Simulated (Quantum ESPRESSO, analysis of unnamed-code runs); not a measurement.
Records of electronic-structure calculations.

**Si (Fd-3m):C_Si (0), modes by finite differences (Quantum ESPRESSO)**

The cell holds 64 atoms: 63 Si and 1 C. Cell: a = 10.936 Å, b = 10.936 Å, c = 10.936 Å, α = 90.0°, β = 90.0°, γ = 90.0°. It derives from Si. Nearest the centre at fractional (0.500, 0.500, 0.500): C57 at 0.00 Å, Si61 at 2.03 Å, Si38 at 2.03 Å, Si16 at 2.04 Å, Si23 at 2.04 Å, Si51 at 3.77 Å, Si60 at 3.77 Å, Si59 at 3.77 Å.

* method: Quantum ESPRESSO plane-wave DFT, PBE, GBRV 1.5 PBE potentials; relaxation of all atoms of a defect supercell at fixed charge in a uniform background (and 2 further levels or steps)
* program: Quantum ESPRESSO 7.5 and analysis of the unnamed code runs 0.2.0
* settings of one run: cutoff 612.256 eV, 136 bands, potential files Si: si_pbe_v1.uspp.F.UPF, C: c_pbe_v1.2.uspp.F.UPF, valence Si: 4.0, C: 4.0 e, potential kinds Si: us, C: us
* cost: 31 runs, 41 min in all on 4 MPI ranks of Arm Neoverse V1, shared host (the runs of this entry)
* notes: Limits: harmonic modes at zero temperature, one cell at the zone centre, and PBE’s own bond lengths, which move frequencies by a few per cent; hydrogen in a bridge or a short hydrogen bond is strongly anharmonic, and modes on the outer displaced atoms depend on the cut.
* atoms displaced: 5
* highest modes: 558 (3 modes), 373, 359 (2 modes), 351 (3 modes) cm⁻¹
* highest mode lies on: C57, share 0.82

The highest mode lies at 558 cm⁻¹, with a share of 0.82 on C57. In the relaxed cell the nearest neighbours of C57 are Si16 at 2.04 Å, Si38 at 2.04 Å and Si61 at 2.04 Å.

[Hosts, paths, dates, database ids (printed as entryN), source tags and the programs' standing remarks are cut or masked in the printed files.]
